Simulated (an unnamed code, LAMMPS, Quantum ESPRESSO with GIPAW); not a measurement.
# NMR parameters of a model of aluminosilicate glass, Si6Al4BaO19

Wanted: shifts and quadrupolar couplings for each kind of site, and the spectra that follow. The system is an aluminosilicate glass of 30 atoms, Si6Al4BaO19.

## (1) A classical quench

A glass has no crystal structure to start from, so one is made by melting and cooling.

6 SiO2, 2 Al2O3 and 1 BaO are placed at random in a cube, melted at 4000 K and cooled at 100 K/ps under a pair potential with partial charges, then annealed from 600 K and put through a short minimisation. The parameters are a working set for making starting structures, not a validated force field for this composition.

glass.data

```
glass

30 atoms
4 atom types

0 7.5828 xlo xhi
0 7.5828 ylo yhi
0 7.5828 zlo zhi

Masses

1 28.085 # Si
2 26.982 # Al
3 137.327 # Ba
4 15.999 # O

Atoms # charge

1 1 2.4000 1.2468 2.2567 3.6424
2 1 2.4000 4.6711 1.8200 5.7214
3 1 2.4000 6.3406 5.0113 5.1409
4 1 2.4000 3.6098 4.8711 3.4473
5 1 2.4000 4.3183 6.5741 0.2743
6 1 2.4000 6.7790 3.4930 0.9789
7 2 1.8000 6.9345 6.1837 1.9463
8 2 1.8000 1.2108 5.8551 3.6772
9 2 1.8000 4.9524 5.6555 2.0542
10 2 1.8000 2.9562 1.6120 6.0494
11 3 1.2000 4.1203 2.2598 0.9408
12 4 -1.2000 6.7215 1.1799 4.7344
13 4 -1.2000 2.1388 7.5489 4.0447
14 4 -1.2000 3.8628 0.7581 2.4963
15 4 -1.2000 3.2730 4.2507 0.9197
16 4 -1.2000 5.6989 1.0974 3.2251
17 4 -1.2000 2.2934 7.4999 2.0942
18 4 -1.2000 4.8800 4.6414 6.5642
19 4 -1.2000 5.2630 0.4303 0.8612
20 4 -1.2000 7.4983 6.9446 5.3205
21 4 -1.2000 1.3953 0.7524 7.4948
22 4 -1.2000 7.3917 1.5804 0.3703
23 4 -1.2000 6.4773 3.0350 6.3353
24 4 -1.2000 4.4979 2.4782 3.7003
[... 3 lines left out ...]
28 4 -1.2000 2.0463 6.6920 7.1274
29 4 -1.2000 4.4659 6.3769 4.9445
30 4 -1.2000 0.5421 4.6185 6.5299
```

in.glass

```
units metal
atom_style charge
boundary p p p
read_data glass.data
pair_style hybrid/overlay coul/dsf 0.25 8.0 pedone 5.5
pair_coeff * * coul/dsf
pair_coeff 1 1 pedone 0 1 1 20 # Si-Si
pair_coeff 1 2 pedone 0 1 1 20 # Si-Al
pair_coeff 1 3 pedone 0 1 1 20 # Si-Ba
pair_coeff 1 4 pedone 0.340554 2.0067 2.1 1 # Si-O
pair_coeff 2 2 pedone 0 1 1 20 # Al-Al
pair_coeff 2 3 pedone 0 1 1 20 # Al-Ba
pair_coeff 2 4 pedone 0.361581 1.900442 2.164818 0.9 # Al-O
pair_coeff 3 3 pedone 0 1 1 20 # Ba-Ba
pair_coeff 3 4 pedone 0.065011 1.547596 3.39341 5 # Ba-O
pair_coeff 4 4 pedone 0.042395 1.379316 3.618701 22 # O-O
neigh_modify every 1 delay 0 check yes one 4000
minimize 1e-6 1e-6 300 3000
reset_timestep 0
timestep 0.001
velocity all create 4000 260 mom yes rot yes
thermo_style custom step temp pe press vol density
thermo 5000
fix 1 all nvt temp 4000 4000 0.1
run 20000
unfix 1
timestep 0.002
thermo 1541
dump 1 all custom 3700 quench.dump id type xs ys zs
dump_modify 1 sort id
fix 2 all nvt temp 4000 300 0.1
run 18500
unfix 2
undump 1
thermo 2500
fix 3 all npt temp 600 300 0.1 iso 1.0 1.0 1.0
run 15000
unfix 3
fix 4 all box/relax iso 0.0
minimize 1e-10 1e-8 2000 20000
write_dump all custom final.dump id type xs ys zs modify sort id
```

Run with:

```bash
> lmp -in in.glass -log none -nocite
```

Numbers of over 12 decimals in the logs are rounded to 6 here.

Output:

```text
LAMMPS
  orthogonal box = (0 0 0) to (7.5828 7.5828 7.5828)
  30 atoms
   Step          Temp          E_pair         E_mol          TotEng         Press
         0   0             -161.127        0             -161.127        337683.74
        87   0             -464.96368      0             -464.96368     -42149.517
87 steps with 30 atoms
Minimization stats:
  Stopping criterion = linesearch alpha is zero
  Energy initial, next-to-last, final =
     -161.126995071405  -464.963684056288  -464.963684056288
   Step          Temp          PotEng         Press          Volume        Density
         0   4000          -464.96368     -5416.8113      436.00232      2.7335753
      5000   3425.433      -448.36444     -32215.813      436.00232      2.7335753
     10000   3242.3949     -442.73215     -34628.335      436.00232      2.7335753
     15000   3363.1911     -447.99944     -24588.217      436.00232      2.7335753
     20000   4111.2524     -443.67917     -14902.074      436.00232      2.7335753
20000 steps with 30 atoms
   Step          Temp          PotEng         Press          Volume        Density
     20000   4111.2524     -443.67917     -14902.074      436.00232      2.7335753
     20033   4155.1169     -444.69855     -19023.857      436.00232      2.7335753
     21574   3538.9071     -451.30561     -88532.262      436.00232      2.7335753
     23115   4015.1809     -451.76421     -51840.538      436.00232      2.7335753
     24656   2983.1796     -450.52811     -45634.767      436.00232      2.7335753
     26197   2612.7578     -457.53116     -53946.837      436.00232      2.7335753
     27738   3501.0467     -457.45984     -38087.75       436.00232      2.7335753
     29279   2051.4516     -457.49764     -74849.755      436.00232      2.7335753
     30820   1911.8424     -460.34592     -58274.726      436.00232      2.7335753
     32361   1307.2416     -460.28888     -92109.901      436.00232      2.7335753
     33902   1089.793      -461.60582     -64305.648      436.00232      2.7335753
     35443   826.18129     -465.07399     -34772.39       436.00232      2.7335753
     36984   716.13942     -465.18705     -19660.093      436.00232      2.7335753
     38500   319.23421     -466.89687     -31548.816      436.00232      2.7335753
18500 steps with 30 atoms
   Step          Temp          PotEng         Press          Volume        Density
     38500   319.23421     -466.89687     -31548.816      436.00232      2.7335753
     40000   485.66307     -466.79176      22880.062      376.23702      3.1678041
     42500   537.89095     -467.65632     -18863.009      386.2358       3.0857967
     45000   392.11329     -467.64208     -13514.916      387.83259      3.0730919
     47500   495.67576     -467.54913     -34583.604      389.11973      3.0629266
     50000   462.43786     -468.21525     -21782.703      377.22909      3.1594731
     52500   267.14646     -468.38275     -1023.0388      373.7432       3.1889414
     53500   352.45828     -468.3903       1909.3439      381.55452      3.1236562
15000 steps with 30 atoms
WARNING: Energy due to 1 extra global DOFs will be included in minimizer energies
   Step          Temp          PotEng         Press          Volume        Density
     53500   352.45828     -468.3903       1909.3439      381.55452      3.1236562
     53746   352.45828     -469.4395       3731.2355      380.34016      3.1336295
246 steps with 30 atoms
Minimization stats:
  Stopping criterion = energy tolerance
  Energy initial, next-to-last, final =
     -468.390304238874  -469.439503593376  -469.439503631765
```

## (2) DFT relaxation

NMR parameters follow bond lengths and angles closely, so the start is relaxed by DFT first. Cell and atoms are free.

This step: DFT, PBE, plane waves, PAW, scalar-relativistic, relaxation; PAW set soft_1 (unnamed code).

input.yaml

```yaml
crystal:
  lattice:
    - [7.2453170839, 0.0, 0.0]
    - [0.0, 7.2453170839, 0.0]
    - [0.0, 0.0, 7.2453170839]
  atoms:
    - { symbol: Si, position: [0.994828, 0.320482, 0.31973] }
    - { symbol: Si, position: [0.906131, 0.52624, 0.782532] }
    - { symbol: Si, position: [0.621113, 0.455216, 0.510905] }
    - { symbol: Si, position: [0.902093, 0.805636, 0.093529] }
    - { symbol: Si, position: [0.007439, 0.158125, 0.909207] }
    - { symbol: Si, position: [0.431242, 0.246714, 0.84504] }
    - { symbol: Al, position: [0.358362, 0.543219, 0.158458] }
    - { symbol: Al, position: [0.206404, 0.989391, 0.371921] }
    - { symbol: Al, position: [0.238686, 0.617494, 0.497574] }
    - { symbol: Al, position: [0.488429, 0.934991, 0.087569] }
    - { symbol: Ba, position: [0.690159, 0.964977, 0.54179] }
    - { symbol: O, position: [0.072694, 0.167886, 0.455886] }
    - { symbol: O, position: [0.502517, 0.318448, 0.642135] }
    - { symbol: O, position: [0.470393, 0.545914, 0.38338] }
    - { symbol: O, position: [0.881862, 0.303507, 0.797047] }
    - { symbol: O, position: [0.216384, 0.189523, 0.852519] }
    - { symbol: O, position: [0.025614, 0.852942, 0.268712] }
    - { symbol: O, position: [0.145362, 0.485414, 0.304479] }
    - { symbol: O, position: [0.910442, 0.611774, 0.984627] }
    - { symbol: O, position: [0.087775, 0.56197, 0.667058] }
    - { symbol: O, position: [0.387287, 0.081157, 0.248045] }
    - { symbol: O, position: [0.789971, 0.373135, 0.393823] }
    - { symbol: O, position: [0.541662, 0.064428, 0.894642] }
    - { symbol: O, position: [0.33624, 0.757365, 0.076529] }
    - { symbol: O, position: [0.945296, 0.949363, 0.919092] }
    - { symbol: O, position: [0.30368, 0.836968, 0.520419] }
    - { symbol: O, position: [0.986386, 0.227225, 0.121943] }
    - { symbol: O, position: [0.449481, 0.407837, 0.992522] }
    - { symbol: O, position: [0.695734, 0.841048, 0.16386] }
    - { symbol: O, position: [0.729094, 0.594246, 0.655847] }
  symmetry: { detect: false }
kpoints:
  mp_grid: { grid: [2, 2, 2] }
scf:
  occupations: { method: fermi_dirac, width: 0.05 }
hamiltonian:
  xc: pbe
  pseudopotentials: { kind: paw, paw: { folder: soft_1 } }
output:
  forces: true
  stress: true
relax:
  f_tol: 0.04
  max_steps: 160
  escape_saddle: false
  cell: { stress_tol: 0.4, fix: [] }
```

Run with:

```bash
> dft run input.yaml --threads 4 --pin off --max-ram 14336MiB --backend cpu --events-out ev --progress --plain --runs-dir out
```

Output:

```text
Engine: dft, aarch64-unknown-linux-gnu
Pseudopotentials: kind: paw
Pseudopotential: Si, paw, valence charge 4, recommended cutoff 420 eV (normal), soft_1/Si.paw
Pseudopotential: Al, paw, valence charge 3, recommended cutoff 420 eV (normal), soft_1/Al.paw
Pseudopotential: Ba, paw, valence charge 10, recommended cutoff 420 eV (normal), soft_1/Ba.paw
Pseudopotential: O, paw, valence charge 6, recommended cutoff 420 eV (normal), soft_1/O.paw
Functional definition: PBE
  parameter kappa = 0.804
  parameter beta = 0.066725
  exchange = pbe_x(kappa = kappa, mu = beta*pi^2/3)
  correlation = pbe_c(beta = beta)
Crystal: 30 atoms, lattice volume = 380.340 Å³
Basis set: ecut = 420 eV, 7441 PW (Γ), exchange–correlation on 100×100×100 points (8 copies of the dense FFT grid, shifted against one another)
Bands: 110, of which v1, the nominal top of the filled ones, is band 80 counted from 1 (79 counted from 0)
Symmetry: 1 space group operations
k-points: 8
Non-local potential: Si, projectors of the file, l = 0: 2, l = 1: 2, l = 2: 1
Non-local potential: Al, projectors of the file, l = 0: 2, l = 1: 2, l = 2: 1
Non-local potential: Ba, projectors of the file, l = 0: 3, l = 1: 2, l = 2: 2, l = 3: 2
Non-local potential: O, projectors of the file, l = 0: 2, l = 1: 2, l = 2: 1
PAW form: soft (Blöchl's): semilocal exchange-correlation on the pseudo side does not see the compensation charge
PAW one-centre angular grid: Si, 110 points (default); XC on 64 Gauss nodes
PAW one-centre angular grid: Al, 110 points (default); XC on 64 Gauss nodes
PAW one-centre angular grid: Ba, 194 points (default); XC on 64 Gauss nodes
PAW one-centre angular grid: O, 110 points (default); XC on 64 Gauss nodes
Initial density: superposition of atomic densities (chi_scale 0.1, normalization cell, long waves kept (reshape's long-wave potential 0.22 eV rms))
Initial wavefunctions: pseudopotential atomic-orbital guess
Functional: x = pbe(κ = 0.804, μ = 0.219515), c = pbe(β = 0.066725)
SCF iter   1: F=—  HF=-22747.303255 eV  |F-HF|=—  |Δ(HF+E_count)|=         —  Δρ=1.20e-1  dr2=5.68e1  ethr=3.10e-3  ⟨swp⟩=9.1  Hψ=5066  notcnv=0  defer=98
preconditioner: auto → Resta (q_TF=auto, 2.362 Å⁻¹)  ε∞=3.4  [insulator: Δε(μ)=5.362 eV  Ē_g=15.455 eV  σ=0.050 eV  W_gap=1.00  n_scr=80 (ndim 8)  ℏωp=23.9 eV  f_vac=0.013  D(μ)=0.00/eV (n_scr^D=0)  ε∞_Penn≈3.4]
SCF iter   2: F=—  HF=-22732.096012 eV  |F-HF|=—  |Δ(HF+E_count)|=    1.52e1  Δρ=4.34e-2  dr2=6.16e0  ethr=3.10e-3  ⟨swp⟩=3.0  Hψ=2192  notcnv=0  defer=195
SCF iter   3: F=—  HF=-22730.868917 eV  |F-HF|=—  |Δ(HF+E_count)|=    1.23e0  Δρ=2.02e-2  dr2=1.87e0  ethr=3.10e-3  ⟨swp⟩=3.2  Hψ=1114  notcnv=0  defer=181
SCF iter   4: F=—  HF=-22730.523487 eV  |F-HF|=—  |Δ(HF+E_count)|=   3.45e-1  Δρ=5.32e-3  dr2=8.98e-2  ethr=1.17e-3  ⟨swp⟩=4.2  Hψ=1861  notcnv=0  defer=185
SCF iter   5: F=—  HF=-22730.528736 eV  |F-HF|=—  |Δ(HF+E_count)|=   5.25e-3  Δρ=2.58e-3  dr2=2.23e-2  ethr=5.61e-5  ⟨swp⟩=2.0  Hψ=1570  notcnv=0  defer=190
SCF iter   6: F=—  HF=-22730.532402 eV  |F-HF|=—  |Δ(HF+E_count)|=   3.67e-3  Δρ=8.23e-4  dr2=2.55e-3  ethr=1.40e-5  ⟨swp⟩=2.0  Hψ=1229  notcnv=0  defer=190
SCF iter   7: F=—  HF=-22730.533450 eV  |F-HF|=—  |Δ(HF+E_count)|=   1.05e-3  Δρ=3.99e-4  dr2=5.10e-4  ethr=1.60e-6  ⟨swp⟩=2.0  Hψ=1271  notcnv=0  defer=190
SCF iter   8: F=—  HF=-22730.533530 eV  |F-HF|=—  |Δ(HF+E_count)|=   7.94e-5  Δρ=6.66e-5  dr2=2.09e-5  ethr=3.19e-7  ⟨swp⟩=2.0  Hψ=1186  notcnv=0  defer=190
SCF iter   9: F=—  HF=-22730.532688 eV  |F-HF|=—  |Δ(HF+E_count)|=   8.42e-4  Δρ=5.19e-5  dr2=7.79e-6  ethr=1.31e-8  ⟨swp⟩=2.0  Hψ=1394  notcnv=0  defer=190
SCF iter  10: F=—  HF=-22730.532687 eV  |F-HF|=—  |Δ(HF+E_count)|=   4.99e-7  Δρ=1.11e-5  dr2=4.44e-7  ethr=4.87e-9  ⟨swp⟩=2.0  Hψ=1224  notcnv=0  defer=190
[...]
SCF converged after 4 iterations
Free energy (F): -22732.647908 eV
Harris-Foulkes:  -22732.647908 eV  (|F-HF|=5.11e-9)
Internal energy: -22732.647908 eV  (E = F + TS)
E sigma→0 (E₀):  -22732.647908 eV
Fermi energy:    5.561667 eV
--- Per-component energies (eV) ---
  E_band       = -636.173851
  E_kinetic    = 3777.364840
  E_local      = -9871.851531  (includes V_loc(G=0)·N_el)
  E_nonlocal   = 1257.073171
  E_hartree    = 3697.195659
  E_xc         = -2061.398615
  E_vxc        = -2284.463486  (∫ρ·V_xc dr)
  E_paw        = -13250.075341  (= ΣΔE_a)
  E_vpaw       = -908.700904  (= ΣTr[D̂ρ^β])
  E_aug_tail   = 0.015386  (compensation charges beyond the density's cutoff)
  E_ewald      = -6280.971478
  E_smearing   = -0.000000  (= −TS)
  E_closure    = -0.000000  (closes the sum)
  Σ components = -22732.647908   (vs F -22732.647908, Δ=0.00e0)
--- Forces (eV/Å), atoms counted from 1 ---
  atom   1  Si    -0.00033913     0.00205086     0.00862345
  atom   2  Si     0.00007390     0.00463164     0.00699188
  atom   3  Si     0.02609634    -0.00451994     0.00521661
  atom   4  Si     0.00225568    -0.01459832    -0.00305416
  atom   5  Si     0.00062268    -0.00334111     0.00254946
  atom   6  Si     0.01055533     0.00616476    -0.00918983
  atom   7  Al     0.00759223    -0.02145332    -0.01068372
  atom   8  Al     0.00213009     0.00757075     0.01697411
  atom   9  Al    -0.00674830     0.01617142     0.00811753
  atom  10  Al    -0.01497339     0.01115026    -0.01644694
  atom  11  Ba    -0.00157689     0.00346742     0.01901326
  atom  12  O      0.00572522     0.00242299    -0.00080688
  atom  13  O     -0.00362498     0.00056549     0.00198191
  atom  14  O      0.00072891    -0.00064557    -0.00204964
[...]
atom  26  O      0.00318222     0.01149652    -0.00568797
  atom  27  O      0.00501766     0.01018007    -0.01024676
  atom  28  O     -0.00927080     0.00309668     0.01597376
  atom  29  O      0.00342524     0.00474281     0.00405281
  atom  30  O     -0.00411149    -0.00289453    -0.00128112
  max |Σ_I F_I| component: 3.24e-5 eV/Å
--- Stress (GPa, compression-positive) ---
        0.009790       0.007469       0.040154
        0.007466      -0.025652      -0.003421
        0.040156      -0.003419       0.017364
  P = ⅓ Tr σ = 0.0005 GPa (0.005 kbar)
--- Relaxed structure (14 steps of the walk, 12 accepted, 2 SCFs on fresh bases) ---
  F+E_penalty+E_count = -22732.64790781 eV   max|allowed force component| = 2.610e-2 eV/Å   (the final SCF, on the basis selected at the relaxed cell)
  cell:  # Å, volume = 418.6811 Å³
    - [7.334546, -0.114627, 0.269402]
    - [-0.114627, 7.717982, -0.064015]
    - [0.269402, -0.064015, 7.408236]
  atoms:
    - { symbol: Si, position: [1.005915, 0.312481, 0.328565] }
    - { symbol: Si, position: [0.900746, 0.534954, 0.792799] }
    - { symbol: Si, position: [0.634714, 0.446623, 0.531212] }
    - { symbol: Si, position: [0.900194, 0.849319, 0.068234] }
    - { symbol: Si, position: [0.010180, 0.191597, 0.910286] }
    - { symbol: Si, position: [0.429929, 0.229755, 0.852571] }
    - { symbol: Al, position: [0.383915, 0.515918, 0.170256] }
    - { symbol: Al, position: [0.184637, 0.979184, 0.360570] }
    - { symbol: Al, position: [0.238752, 0.616433, 0.505467] }
    - { symbol: Al, position: [0.484069, 0.922895, 0.083386] }
    - { symbol: Ba, position: [0.621085, 0.955155, 0.513459] }
    - { symbol: O, position: [0.047666, 0.152823, 0.454459] }
    - { symbol: O, position: [0.532025, 0.290684, 0.650079] }
    - { symbol: O, position: [0.476963, 0.539564, 0.418454] }
    - { symbol: O, position: [0.867888, 0.325148, 0.828342] }
    - { symbol: O, position: [0.213616, 0.218453, 0.813519] }
    - { symbol: O, position: [0.039502, 0.857256, 0.224822] }
    - { symbol: O, position: [0.163657, 0.477150, 0.318318] }
    - { symbol: O, position: [0.885812, 0.653816, 0.974819] }
    - { symbol: O, position: [0.096888, 0.554132, 0.685803] }
    - { symbol: O, position: [0.387707, 0.060378, 0.253525] }
    - { symbol: O, position: [0.796093, 0.375969, 0.388554] }
    - { symbol: O, position: [0.504791, 0.035408, 0.872972] }
    - { symbol: O, position: [0.387844, 0.715732, 0.082197] }
    - { symbol: O, position: [0.945760, 0.987386, 0.897682] }
    - { symbol: O, position: [0.272518, 0.836232, 0.513678] }
    - { symbol: O, position: [1.010904, 0.247416, 0.121474] }
    - { symbol: O, position: [0.465634, 0.363288, 1.015600] }
    - { symbol: O, position: [0.702935, 0.897095, 0.164709] }
    - { symbol: O, position: [0.730421, 0.590392, 0.665009] }
```

It took 89 s on 4 threads of Arm Neoverse V2, shared host; peak memory 1.4 GiB.

The steps of the relaxation:

```csv
step,energy less that of the first step (eV),largest force component (eV/Å),pressure (GPa),volume (Å³)
1,0.0000,1.7591,9.40,380.34
2,-1.0186,1.2066,4.83,390.94
3,-1.6161,0.6193,-1.34,408.63
4,-1.7271,0.4470,-0.70,407.38
5,-1.8073,0.8609,0.76,407.82
6,-1.8785,0.4481,-0.41,414.96
7,-1.9202,0.3315,0.18,409.36
8,-1.9121,0.3346,0.04,412.19
9,-1.9442,0.0517,0.11,411.11
10,-1.9458,0.0323,0.04,411.49
11*,-2.0936,0.0333,0.62,411.49
12,-2.0404,0.4883,0.11,419.55
13,-2.1007,0.0435,0.11,416.46
14,-2.0991,0.0486,0.00,418.26
15,-2.0989,0.0262,-0.02,418.68
16*,-2.1152,0.0261,0.00,418.68
```

Relaxation steps marked * repeat the geometry before them on a plane-wave basis chosen anew for their cell, so energy and pressure can jump there. Relaxation steps 8, 12 were tried and not accepted.

```
     cell as run  before  after   change
           a (Å)   7.245  7.340   +1.3 %
           b (Å)   7.245  7.719   +6.5 %
           c (Å)   7.245  7.413   +2.3 %
           α (°)   90.00  91.00   +1.1 %
           β (°)   90.00  85.81   -4.7 %
           γ (°)   90.00  91.76   +2.0 %
volume (Å³/atom)   12.68  13.96  +10.1 %
```

The atoms that moved most (Å, as changes of fractional coordinates times the final cell):

| atom | dx | dy | dz | length |
| --- | --- | --- | --- | --- |
| Ba11 | -0.513 | -0.066 | -0.228 | 0.565 |
| O24 | 0.385 | -0.328 | 0.059 | 0.509 |
| O29 | 0.047 | 0.432 | 0.005 | 0.434 |
| O28 | 0.130 | -0.347 | 0.178 | 0.411 |
| Si4 | -0.026 | 0.339 | -0.191 | 0.390 |
| O23 | -0.273 | -0.218 | -0.169 | 0.388 |
| O19 | -0.188 | 0.328 | -0.082 | 0.387 |
| O16 | -0.034 | 0.226 | -0.292 | 0.370 |

Final coordinates:

```
Si Al Ba O
1.0
     7.33455   -0.11463    0.26940
    -0.11463    7.71798   -0.06401
     0.26940   -0.06401    7.40824
Si Al Ba O
6 4 1 19
Direct
  0.00591 0.31248 0.32857
  0.90075 0.53495 0.79280
  0.63471 0.44662 0.53121
  0.90019 0.84932 0.06823
  0.01018 0.19160 0.91029
  0.42993 0.22976 0.85257
  0.38392 0.51592 0.17026
  0.18464 0.97918 0.36057
  0.23875 0.61643 0.50547
  0.48407 0.92289 0.08339
  0.62109 0.95515 0.51346
  0.04767 0.15282 0.45446
  0.53202 0.29068 0.65008
  0.47696 0.53956 0.41845
  0.86789 0.32515 0.82834
  0.21362 0.21845 0.81352
  0.03950 0.85726 0.22482
  0.16366 0.47715 0.31832
  0.88581 0.65382 0.97482
  0.09689 0.55413 0.68580
  0.38771 0.06038 0.25352
  0.79609 0.37597 0.38855
  0.50479 0.03541 0.87297
  0.38784 0.71573 0.08220
  0.94576 0.98739 0.89768
  0.27252 0.83623 0.51368
  0.01090 0.24742 0.12147
  0.46563 0.36329 0.01560
  0.70294 0.89709 0.16471
  0.73042 0.59039 0.66501
```

(Continued in part 2 of 3.)

[Banner, clock, file and message-heading lines were taken out of the pw.x and gipaw.x logs.]

[Logs are printed without paths, hosts, clocks, repeated set-up lines and the standing remarks that a program may print on its own settings, such as how far it seeks lower states.]

[Hosts, paths, dates, database ids (printed as entryN), source tags and the programs' standing remarks are cut or masked in the printed files.]

[Where a shifted k mesh is named, it is that of the shielding runs; field gradients and relaxations by the unnamed code can have run on the unshifted mesh.]

[This study's Quantum ESPRESSO runs used a patched development version (8.0dev).]
